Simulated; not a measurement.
The compound is ReCl3 (honeycomb trihalide sheet).

The cell holds 8 atoms: 2 Re and 6 Cl. Cell: a = 5.526 Å, b = 5.526 Å, c = 29.523 Å, α = 90.0°, β = 90.0°, γ = 120.0°. Vacuum lies along c.

```xyz
8
Lattice="4.5116 -2.2558 -2.2558 -2.2558 4.5116 -2.2558 17.0452 17.0452 17.0452" Properties=species:S:1:pos:R:3
Re    5.4449    7.7007    3.1891
Re    7.7007    5.4449    3.1891
Cl    7.7476    5.5399    5.5399
Cl    5.5399    7.7476    5.5399
Cl    7.7957    7.7957    3.2359
Cl    7.6538    3.0940    3.0940
Cl    3.0940    7.6538    3.0940
Cl    5.3499    5.3499    3.1422
```

The structure was relaxed with LDA. The structure was generated from a model, not taken from a measurement. The runs that relaxed it are not among those shown. The program's search for lower electronic states was switched off, so nothing shows that the state found is the lowest. Spin-orbit coupling is left out unless a run names it. PAW set soft_2, made with PBE.

A constrained-RPA run (non-magnetic LDA; Re t2g, bands v4 to c2, 6×6×1 mesh, medium accuracy) builds 6 functions on bands 2.5 eV wide, with 8.0 electrons in the window. The bare on-site interaction is 10.2 eV and the bare J 0.35 eV.

Q: What U and J survive the screening?

On the Re t2g shell, U = 3.49 eV (34 % of the bare value), U′ = 2.93 eV, J = 0.24 eV.

The parent state is non-magnetic and the interaction static (zero frequency); U depends on the window and the orbitals, so it belongs to this model alone. Spin-orbit coupling, which is strong for atoms this heavy, is left out.

Run time: 10 min on 8 threads of Arm Neoverse V2, shared host (SCF and constrained RPA, LDA, ReCl3, 8 atoms, k-mesh 6×6×1, cutoff 420 eV, screening k-mesh 6×6×1).

[Paths, hosts, dates, memory and timing lines, banners, echoed tables and standing remarks are left out of the program output.]

[Logs are printed without paths, hosts, clocks, repeated set-up lines and the standing remarks that a program may print on its own settings, such as how far it seeks lower states.]

[Runs of the session that timed out or met a known fault of the program may be left out.]

[Hosts, paths, dates, database ids (printed as entryN), source tags and the programs' standing remarks are cut or masked in the printed files.]
